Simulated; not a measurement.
## Zr2C(OH)2 MXene monolayer in a perpendicular field

Wanted: the out-of-plane response of the Zr2C(OH)2 MXene monolayer. A positive field points along +c.

Main program and level: unnamed code; plane-wave DFT, PBE-D3(BJ), built-in PAW (set soft_1); PAW set soft_1, in the first sound run; inputs show where later runs differ.

## Step 1: Set-up

The cell holds 7 atoms: 2 H, 2 O, 2 Zr and 1 C. Cell: a = 3.289 Å, b = 3.289 Å, c = 44.813 Å, α = 90.0°, β = 90.0°, γ = 120.0°. Vacuum lies along c.

## Step 2: Relaxation

The starting cell is a guess, so the in-plane lattice and the atoms are relaxed first, with the slab cut off from its images along the normal.

Input file input.yaml:

```yaml
crystal:
  lattice:
    - [3.289, 0.0, 0.0]
    - [-1.6445, 2.848357553, 0.0]
    - [0.0, 0.0, 44.8129467943]
  atoms:
    - { symbol: H, position: [0.3333333333, 0.6666666667, 0.4228688662] }
    - { symbol: O, position: [0.3333333333, 0.6666666667, 0.4447375463] }
    - { symbol: Zr, position: [0.6666666667, 0.3333333333, 0.4710406955] }
    - { symbol: C, position: [0.0, 0.0, 0.5] }
    - { symbol: Zr, position: [0.3333333333, 0.6666666667, 0.5289593045] }
    - { symbol: O, position: [0.6666666667, 0.3333333333, 0.5552624537] }
    - { symbol: H, position: [0.6666666667, 0.3333333333, 0.5771311338] }
  periodic: [true, true, false]
kpoints:
  mp_grid: { grid: [12, 12, 1] }
hamiltonian:
  xc: pbe
  dispersion: d3bj
  pseudopotentials: { kind: paw, paw: { folder: soft_1 } }
scf:
  occupations: { method: fermi_dirac, width: 0.05 }
  convergence: { dr2_threshold: 1.0e-09 }
relax:
  f_tol: 0.004
  max_steps: 90
  cell: {}
output:
  write_potential: true
  write_density: true
  volumetric_format: npy
```

Started as:

```sh
$ dft run input.yaml --threads 4 --pin off --max-ram 6144MiB --backend cpu --events-out ev --progress --plain --runs-dir out
```

Numbers of over 12 decimals in the logs are rounded to 6 here.

Output:

```text
Warning: relax.cell: scf.convergence.dr2_threshold = 1e-9 eV is looser than the 2.44714371352e-10 eV advised for a relaxation that steers and ends on the stress (1e-10 eV for each atom of the cell: 7, times the square of relax.cell.stress_2d_tol = 0.05 N/m over 16.9 Å (the atoms' height at the walk's start and 5 Å past either face), 2.956e-2 GPa, over a crystal's default 0.05). What an SCF threshold leaves in a stress goes as its square root, and in the free energy as the threshold itself, and one threshold admits the most on a small cell: [figures from the program's tests cut] Set scf.convergence.dr2_threshold to 2.44714371352e-10 eV or tighter. [rest of the remark cut]
Engine: dft, aarch64-unknown-linux-gnu
Pseudopotentials: kind: paw
Pseudopotential: H, paw, valence charge 1, recommended cutoff 420 eV (normal), soft_1/H.paw
Pseudopotential: O, paw, valence charge 6, recommended cutoff 420 eV (normal), soft_1/O.paw
Pseudopotential: Zr, paw, valence charge 12, recommended cutoff 420 eV (normal), soft_1/Zr.paw
Pseudopotential: C, paw, valence charge 4, recommended cutoff 420 eV (normal), soft_1/C.paw
Functional definition: PBE
  parameter kappa = 0.804
  parameter beta = 0.066725
  exchange = pbe_x(kappa = kappa, mu = beta*pi^2/3)
  correlation = pbe_c(beta = beta)
Crystal: 7 atoms, lattice volume = 419.819 Å³
Basis set: ecut = 420 eV, 8369 PW (Γ), exchange–correlation on 48×48×600 points (8 copies of the dense FFT grid, shifted against one another)
Bands: 28, of which v1, the nominal top of the filled ones, is band 21 counted from 1 (20 counted from 0)
Symmetry: 12 space group operations
Space group: P-3m1 (ITA 164), of the structure as read, at distance tolerance 7.5e-5 Å
k-points: 19 of 144
Non-local potential: H, projectors of the file, l = 0: 2, l = 1: 1
Non-local potential: O, projectors of the file, l = 0: 2, l = 1: 2, l = 2: 1
Non-local potential: Zr, projectors of the file, l = 0: 3, l = 1: 2, l = 2: 2, l = 3: 1
Non-local potential: C, projectors of the file, l = 0: 2, l = 1: 2, l = 2: 1
PAW form: soft (Blöchl's): semilocal exchange-correlation on the pseudo side does not see the compensation charge
PAW one-centre angular grid: H, 110 points (default); XC on 64 Gauss nodes
PAW one-centre angular grid: O, 110 points (default); XC on 64 Gauss nodes
PAW one-centre angular grid: Zr, 590 points (default); XC on 64 Gauss nodes
PAW one-centre angular grid: C, 110 points (default); XC on 64 Gauss nodes
Initial density: superposition of atomic densities (neutral atoms: chi_scale 0, normalization atom)
Initial wavefunctions: pseudopotential atomic-orbital guess
Functional: x = pbe(κ = 0.804, μ = 0.219515), c = pbe(β = 0.066725)
SCF iter   1: F=—  HF=-9799.442297 eV  |F-HF|=—  |Δ(HF+E_count)|=         —  Δρ=6.36e-2  dr2=3.21e1  ethr=3.10e-3  ⟨swp⟩=12.7  Hψ=3958  notcnv=0  defer=3
preconditioner: auto → LDOS  [metal: Δε(μ)=0.131 eV  Ē_g=10.432 eV  σ=0.050 eV  W_gap=0.48  n_scr=26 (ndim 8)  ℏωp=8.5 eV  f_vac=0.785  D(μ)=0.94/eV (n_scr^D=8)  β→1.0]
SCF iter   2: F=—  HF=-9865.961166 eV  |F-HF|=—  |Δ(HF+E_count)|=    6.65e1  Δρ=1.68e-1  dr2=6.81e3  ethr=3.10e-3  ⟨swp⟩=18.1  Hψ=15580  notcnv=0  defer=6  recentre
automatic band count: the SCF goes on with 35 bands, as 28 were too few: the levels above may hold too much charge
SCF iter   3: F=—  HF=-9795.706916 eV  |F-HF|=—  |Δ(HF+E_count)|=    7.03e1  Δρ=3.80e-2  dr2=1.78e1  ethr=3.10e-3  ⟨swp⟩=22.7  Hψ=9282  notcnv=0  defer=116
SCF iter   4: F=—  HF=-9793.411930 eV  |F-HF|=—  |Δ(HF+E_count)|=    2.29e0  Δρ=2.29e-2  dr2=8.98e0  ethr=3.10e-3  ⟨swp⟩=8.2  Hψ=2424  notcnv=0  defer=120
SCF iter   5: F=—  HF=-9792.477223 eV  |F-HF|=—  |Δ(HF+E_count)|=   9.35e-1  Δρ=6.91e-3  dr2=2.72e0  ethr=3.10e-3  ⟨swp⟩=8.1  Hψ=2131  notcnv=0  defer=121
SCF iter   6: F=—  HF=-9792.473009 eV  |F-HF|=—  |Δ(HF+E_count)|=   4.21e-3  Δρ=3.16e-3  dr2=2.22e0  ethr=3.10e-3  ⟨swp⟩=5.7  Hψ=1324  notcnv=0  defer=129
SCF iter   7: F=—  HF=-9792.389003 eV  |F-HF|=—  |Δ(HF+E_count)|=   8.40e-2  Δρ=1.88e-3  dr2=1.86e0  ethr=3.10e-3  ⟨swp⟩=3.3  Hψ=802  notcnv=0  defer=121
SCF iter   8: F=—  HF=-9792.134827 eV  |F-HF|=—  |Δ(HF+E_count)|=   2.54e-1  Δρ=1.30e-3  dr2=1.50e0  ethr=3.10e-3  ⟨swp⟩=3.1  Hψ=722  notcnv=0  defer=119
SCF iter   9: F=—  HF=-9791.979061 eV  |F-HF|=—  |Δ(HF+E_count)|=   1.56e-1  Δρ=1.11e-3  dr2=1.25e0  ethr=3.10e-3  ⟨swp⟩=2.8  Hψ=689  notcnv=0  defer=113
SCF iter  10: F=—  HF=-9791.818310 eV  |F-HF|=—  |Δ(HF+E_count)|=   1.61e-1  Δρ=1.39e-3  dr2=7.72e-1  ethr=2.98e-3  ⟨swp⟩=4.6  Hψ=960  notcnv=0  defer=119
SCF iter  11: F=—  HF=-9791.472902 eV  |F-HF|=—  |Δ(HF+E_count)|=   3.45e-1  Δρ=1.34e-3  dr2=3.82e-1  ethr=1.84e-3  ⟨swp⟩=5.6  Hψ=1366  notcnv=0  defer=111
SCF iter  12: F=—  HF=-9791.166399 eV  |F-HF|=—  |Δ(HF+E_count)|=   3.07e-1  Δρ=9.74e-4  dr2=1.42e-2  ethr=9.09e-4  ⟨swp⟩=7.7  Hψ=1680  notcnv=0  defer=107
SCF iter  13: F=—  HF=-9791.171075 eV  |F-HF|=—  |Δ(HF+E_count)|=   4.68e-3  Δρ=3.95e-4  dr2=3.48e-3  ethr=3.38e-5  ⟨swp⟩=7.0  Hψ=1729  notcnv=0  defer=95
SCF iter  14: F=—  HF=-9791.172103 eV  |F-HF|=—  |Δ(HF+E_count)|=   1.03e-3  Δρ=4.57e-4  dr2=7.80e-3  ethr=8.29e-6  ⟨swp⟩=4.5  Hψ=1409  notcnv=0  defer=99
SCF iter  15: F=—  HF=-9791.171661 eV  |F-HF|=—  |Δ(HF+E_count)|=   4.43e-4  Δρ=1.65e-4  dr2=5.12e-4  ethr=8.29e-6  ⟨swp⟩=3.6  Hψ=1013  notcnv=0  defer=87
SCF iter  16: F=—  HF=-9791.171661 eV  |F-HF|=—  |Δ(HF+E_count)|=   1.82e-8  Δρ=4.78e-5  dr2=2.41e-5  ethr=1.22e-6  ⟨swp⟩=3.7  Hψ=983  notcnv=0  defer=89
SCF iter  17: F=—  HF=-9791.171632 eV  |F-HF|=—  |Δ(HF+E_count)|=   2.89e-5  Δρ=3.34e-5  dr2=3.31e-5  ethr=5.74e-8  ⟨swp⟩=3.8  Hψ=1295  notcnv=0  defer=86
SCF iter  18: F=—  HF=-9791.171624 eV  |F-HF|=—  |Δ(HF+E_count)|=   8.09e-6  Δρ=5.82e-6  dr2=2.88e-7  ethr=5.74e-8  ⟨swp⟩=3.2  Hψ=872  notcnv=0  defer=88
SCF iter  19: F=—  HF=-9791.171455 eV  |F-HF|=—  |Δ(HF+E_count)|=   1.68e-4  Δρ=2.16e-6  dr2=8.55e-8  ethr=6.86e-10  ⟨swp⟩=3.8  Hψ=1420  notcnv=0  defer=84
SCF iter  20: F=—  HF=-9791.171455 eV  |F-HF|=—  |Δ(HF+E_count)|=   2.21e-8  Δρ=1.17e-6  dr2=1.57e-8  ethr=2.04e-10  ⟨swp⟩=2.8  Hψ=931  notcnv=0  defer=82
SCF iter  21: F=-9791.171455 eV  HF=-9791.171455 eV  |F-HF|=3.67e-9  |Δ(HF+E_count)|=   1.36e-8  Δρ=2.70e-7  dr2=7.98e-10  ethr=2.38e-12  ⟨swp⟩=11.8  Hψ=5168  notcnv=0
SCF 1 converged in 21 iterations: F = -9791.171455 eV  dr2 = 7.98e-10
  greatest PAW one-centre occupation: 0.997 electrons in one spin orbital (limit 2), on the Zr atom at site 4 (counted from 0), in its partial waves of l = 0
[...]
SCF iter  10: F=—  HF=-9791.529455 eV  |F-HF|=—  |Δ(HF+E_count)|=   4.27e-8  Δρ=1.39e-6  dr2=8.05e-9  ethr=1.71e-9  ⟨swp⟩=2.1  Hψ=695  notcnv=0  defer=107
SCF iter  11: F=—  HF=-9791.529455 eV  |F-HF|=—  |Δ(HF+E_count)|=   2.98e-8  Δρ=4.38e-7  dr2=5.24e-9  ethr=1.92e-11  ⟨swp⟩=3.5  Hψ=1253  notcnv=0  defer=107
SCF iter  12: F=-9791.529455 eV  HF=-9791.529455 eV  |F-HF|=1.20e-10  |Δ(HF+E_count)|=   7.29e-9  Δρ=1.92e-7  dr2=6.00e-10  ethr=2.38e-12  ⟨swp⟩=10.0  Hψ=4681  notcnv=0
SCF 3 converged in 12 iterations: F = -9791.529455 eV  dr2 = 6.00e-10
relax step   3: F+E_penalty+E_count = -9791.52945471 eV  Δ(F+E_penalty+E_count) = -1.031e-1 eV  max|allowed force component| = 1.581e-1 eV/Å  Δτ_max = 0.0881 Å  P = +0.399 N/m  Ω = 414.457 Å³  energy of the carried Pulay correction = +1.884e-3 eV  fix = [c, alpha, beta]  reactions: c +0.000 N/m  (12 SCF iters, accepted)
[...]
relax step   4: F+E_penalty+E_count = -9791.53813813 eV  Δ(F+E_penalty+E_count) = -8.683e-3 eV  max|allowed force component| = 1.305e-1 eV/Å  Δτ_max = 0.0495 Å  P = +0.029 N/m  Ω = 419.860 Å³  energy of the carried Pulay correction = -1.426e-5 eV  fix = [c, alpha, beta]  reactions: c +0.000 N/m  (11 SCF iters, accepted)
[...]
relax step   5: F+E_penalty+E_count = -9791.53892976 eV  Δ(F+E_penalty+E_count) = -7.916e-4 eV  max|allowed force component| = 5.468e-2 eV/Å  Δτ_max = 0.0045 Å  P = +0.084 N/m  Ω = 420.099 Å³  energy of the carried Pulay correction = -9.795e-5 eV  fix = [c, alpha, beta]  reactions: c +0.000 N/m  (9 SCF iters, accepted)
[...]
relax step   6: F+E_penalty+E_count = -9791.53877420 eV  Δ(F+E_penalty+E_count) = +1.556e-4 eV  max|allowed force component| = 2.895e-3 eV/Å  Δτ_max = 0.0016 Å  P = -0.087 N/m  Ω = 420.770 Å³  energy of the carried Pulay correction = -3.318e-4 eV  fix = [c, alpha, beta]  reactions: c -0.000 N/m  (8 SCF iters, accepted)
[...]
relax step   7: F+E_penalty+E_count = -9791.53889869 eV  Δ(F+E_penalty+E_count) = -1.245e-4 eV  max|allowed force component| = 1.436e-3 eV/Å  Δτ_max = 0.0005 Å  P = -0.005 N/m  Ω = 420.462 Å³  energy of the carried Pulay correction = -2.244e-4 eV  fix = [c, alpha, beta]  reactions: c -0.000 N/m  (6 SCF iters, accepted)
Initial wavefunctions: pseudopotential atomic-orbital guess (no wavefunctions were taken with the density)
iter 1 solved again at ethr=1.21e-7 eV; its pass at ethr=3.10e-3 eV (dr2=5.08e-5 eV) is discarded
SCF iter   1: F=—  HF=-9791.539164 eV  |F-HF|=—  |Δ(HF+E_count)|=         —  Δρ=6.30e-6  dr2=7.24e-8  ethr=1.21e-7  ⟨swp⟩=6.5  Hψ=7608  notcnv=0  defer=1
preconditioner: auto → LDOS  [metal: Δε(μ)=0.013 eV  Ē_g=9.381 eV  σ=0.050 eV  W_gap=0.07  n_scr=26 (ndim 8)  ℏωp=8.5 eV  f_vac=0.794  D(μ)=3.11/eV (n_scr^D=16)  β→1.0]
SCF iter   2: F=—  HF=-9791.539115 eV  |F-HF|=—  |Δ(HF+E_count)|=   4.92e-5  Δρ=2.47e-6  dr2=2.53e-8  ethr=1.72e-10  ⟨swp⟩=5.0  Hψ=2039  notcnv=0
SCF iter   3: F=—  HF=-9791.539113 eV  |F-HF|=—  |Δ(HF+E_count)|=   1.27e-6  Δρ=5.06e-7  dr2=3.92e-9  ethr=6.02e-11  ⟨swp⟩=2.8  Hψ=993  notcnv=0
SCF iter   4: F=—  HF=-9791.539114 eV  |F-HF|=—  |Δ(HF+E_count)|=   8.20e-7  Δρ=4.19e-7  dr2=6.85e-9  ethr=2.38e-12  ⟨swp⟩=22.2  Hψ=5830  notcnv=0
SCF iter   5: F=—  HF=-9791.539114 eV  |F-HF|=—  |Δ(HF+E_count)|=   3.00e-7  Δρ=2.86e-7  dr2=3.66e-9  ethr=9.32e-12  ⟨swp⟩=1.3  Hψ=691  notcnv=0
iter 6 met the thresholds in force, and the SCF goes on: an eigenvalue changes by 1.24 meV, over its tolerance of 1.10 meV (output.eigenvalues, Limitations)
SCF iter   6: F=-9791.539115 eV  HF=-9791.539115 eV  |F-HF|=4.04e-9  |Δ(HF+E_count)|=   1.61e-7  Δρ=8.27e-8  dr2=2.77e-10  ethr=2.38e-12  ⟨swp⟩=13.1  Hψ=4379  notcnv=0
SCF iter   7: F=-9791.539115 eV  HF=-9791.539115 eV  |F-HF|=2.91e-10  |Δ(HF+E_count)|=   3.79e-9  Δρ=2.74e-8  dr2=2.47e-11  ethr=1.00e-12  ⟨swp⟩=8.6  Hψ=3704  notcnv=0
SCF 8 converged in 7 iterations: F = -9791.539115 eV  dr2 = 2.47e-11
relax step   8: F+E_penalty+E_count = -9791.53911459 eV  Δ(F+E_penalty+E_count) = -2.159e-4 eV  max|allowed force component| = 1.446e-3 eV/Å  Δτ_max = 0.0000 Å  P = -0.000 N/m  Ω = 420.462 Å³  fix = [c, alpha, beta]  reactions: c -0.000 N/m  stress off target by 8.42e-5 N/m on what of the cell is left free  SCF on the basis re-selected at this cell (its energy is not comparable with the rows above)  (7 SCF iters)
basis re-selected at this cell: Δ(F+E_penalty+E_count) = -2.159e-4 eV, ΔP = +0.005 N/m vs the last step (what re-selecting the basis moved, of the pressure what is left beyond the Pulay correction that the steps carried, after the strain that the cell walked since its last selection, with what the two solves' SCF thresholds leave and, on support functions, any second-order correction that the steps lacked; it is no m [...]
SCF converged after 7 iterations
an eigenvalue changed by more than its tolerance at an iteration that met the thresholds in force, so the SCF went on 1 time: the last check found none over its tolerance
Free energy (F): -9791.539115 eV
Harris-Foulkes:  -9791.539115 eV  (|F-HF|=2.91e-10)
Internal energy: -9791.516121 eV  (E = F + TS)
E sigma→0 (E₀):  -9791.527618 eV
Entropy (-TS):   -0.022993 eV (-3.285 meV/atom)
Fermi energy:    -2.061582 eV
--- Per-component energies (eV) ---
  E_band       = -830.241037
  E_kinetic    = 1088.673859
  E_local      = -155311.129381  (includes V_loc(G=0)·N_el)
  E_nonlocal   = 277.694958
  E_hartree    = 77016.053003
  E_xc         = -520.043328
  E_vxc        = -632.747850  (∫ρ·V_xc dr)
  E_paw        = -6354.614138  (= ΣΔE_a)
  E_vpaw       = -284.839356  (= ΣTr[D̂ρ^β])
  E_aug_tail   = -0.000602  (compensation charges beyond the density's cutoff)
  E_ewald      = 74013.049220
  E_disp       = -1.199713  (pairwise vdW)
  E_smearing   = -0.022993  (= −TS)
  E_closure    = -0.000000  (closes the sum)
  Σ components = -9791.539115   (vs F -9791.539115, Δ=0.00e0)
--- Forces (eV/Å), atoms counted from 1 ---
  atom   1  H     -0.00000000     0.00000000     0.00029464
  atom   2  O     -0.00000000     0.00000000    -0.00022803
  atom   3  Zr     0.00000000    -0.00000000     0.00144621
  atom   4  C     -0.00000000     0.00000000     0.00000000
  atom   5  Zr    -0.00000000     0.00000000    -0.00144621
  atom   6  O      0.00000000    -0.00000000     0.00022803
  atom   7  H      0.00000000    -0.00000000    -0.00029464
  max |Σ_I F_I| component: 9.25e-18 eV/Å
--- 2D stress c σ (N/m, compression-positive) ---
       -0.000084      -0.000000      -0.000000
       -0.000000      -0.000084       0.000000
       -0.000000       0.000000      -0.000000
  P = ½ c Tr σ = -0.0001 N/m
--- Band table (eV; the first three rows and the last of 19) ---
  k-point 0: bands = [... 17 lower, -6.6327, -4.7721, -4.7721, -2.2636, -2.1289, -1.8251, -1.7716, -1.7716, ... 10 higher]
  k-point 1: bands = [... 17 lower, -6.4544, -5.0502, -4.8250, -2.1565, -2.0581, -2.0444, -1.6489, -1.6127, ... 10 higher]
  k-point 2: bands = [... 17 lower, -6.1481, -5.5988, -4.9204, -2.6688, -1.8216, -1.7856, -1.2263, -1.1727, ... 10 higher]
  k-point 18: bands = [... 17 lower, -6.0028, -6.0028, -5.3567, -1.2601, -0.8610, -0.8610, 0.8754, 0.8754, ... 10 higher]
  the weakly bound empty levels are not read free of the cell's end (no_gap_told)
--- Relaxed structure (7 steps of the walk, 7 accepted, 1 SCFs on fresh bases) ---
  F+E_penalty+E_count = -9791.53911459 eV   max|allowed force component| = 1.446e-3 eV/Å   (the final SCF, on the basis selected at the relaxed cell)
  cell:  # Å, volume = 420.4618 Å³
    - [3.291518, 0, 0]
    - [-1.645759, 2.850538, 0]
    - [0, 0, 44.8129467943]
  atoms:
    - { symbol: H, position: [0.333333, 0.666667, 0.420199] }
    - { symbol: O, position: [0.333333, 0.666667, 0.441915] }
    - { symbol: Zr, position: [0.666667, 0.333333, 0.472303] }
    - { symbol: C, position: [0, 0, 0.500000] }
    - { symbol: Zr, position: [0.333333, 0.666667, 0.527697] }
    - { symbol: O, position: [0.666667, 0.333333, 0.558085] }
    - { symbol: H, position: [0.666667, 0.333333, 0.579801] }
```

It took 34 s on 4 threads of Arm Neoverse V2, shared host; peak memory 0.91 GiB.

The steps of the relaxation:

```tsv
step	energy less that of the first step (eV)	largest force component (eV/Å)	volume (Å³)
1	0.0000	2.6886	419.82
2	-0.2549	1.7907	417.91
3	-0.3580	0.1581	414.46
4	-0.3667	0.1305	419.86
5	-0.3675	0.0547	420.10
6	-0.3673	0.0029	420.77
7	-0.3674	0.0014	420.46
8*	-0.3677	0.0014	420.46
```

Relaxation steps marked * repeat the geometry before them on a plane-wave basis chosen anew for their cell, so energy and pressure can jump there.

Forces are held to the 12 operations that the run works with; a distortion that breaks them can't arise in this run.

```tsv
cell as run	before	after	change
a (Å)	3.289	3.292	+0.1 %
b (Å)	3.289	3.292	+0.1 %
```

The atoms that moved most (Å, along periodic axes as changes of fractional coordinates times the final cell, across vacuum about the mean position):

```tsv
atom	dx	dy	dz	length
O2	0.000	0.000	-0.126	0.126
O6	0.000	0.000	0.126	0.126
H1	0.000	0.000	-0.120	0.120
H7	0.000	0.000	0.120	0.120
Zr5	0.000	0.000	-0.057	0.057
Zr3	0.000	0.000	0.057	0.057
```

The relaxed structure:

```cif
data_structure
_symmetry_space_group_name_H-M 'P 1'
_symmetry_Int_Tables_number 1
_cell_length_a 3.2915
_cell_length_b 3.2915
_cell_length_c 44.8129
_cell_angle_alpha 90.000
_cell_angle_beta 90.000
_cell_angle_gamma 120.000
_cell_volume 420.46
loop_
_atom_site_label
_atom_site_type_symbol
_atom_site_fract_x
_atom_site_fract_y
_atom_site_fract_z
_atom_site_occupancy
H1 H 0.33333 0.66667 0.42020 1
O2 O 0.33333 0.66667 0.44191 1
Zr3 Zr 0.66667 0.33333 0.47230 1
C4 C 0.00000 0.00000 0.50000 1
Zr5 Zr 0.33333 0.66667 0.52770 1
O6 O 0.66667 0.33333 0.55809 1
H7 H 0.66667 0.33333 0.57980 1
```

This step gave:

| Item | Value |
| --- | --- |
| energy at zero smearing | -9791.5276 eV |

The lattice constant a goes from 3.289 to 3.292 Å.

[end of part 1 of 3]

[Logs are printed without paths, hosts, clocks, repeated set-up lines and the standing remarks that a program may print on its own settings, such as how far it seeks lower states.]

[Hosts, paths, dates, database ids (printed as entryN), source tags and the programs' standing remarks are cut or masked in the printed files.]

[Maps of the electrostatic potential energy from the program leave out the sawtooth potential of an applied field or a dipole correction, so their vacuum need not be flat; planar profiles and work functions include it.]
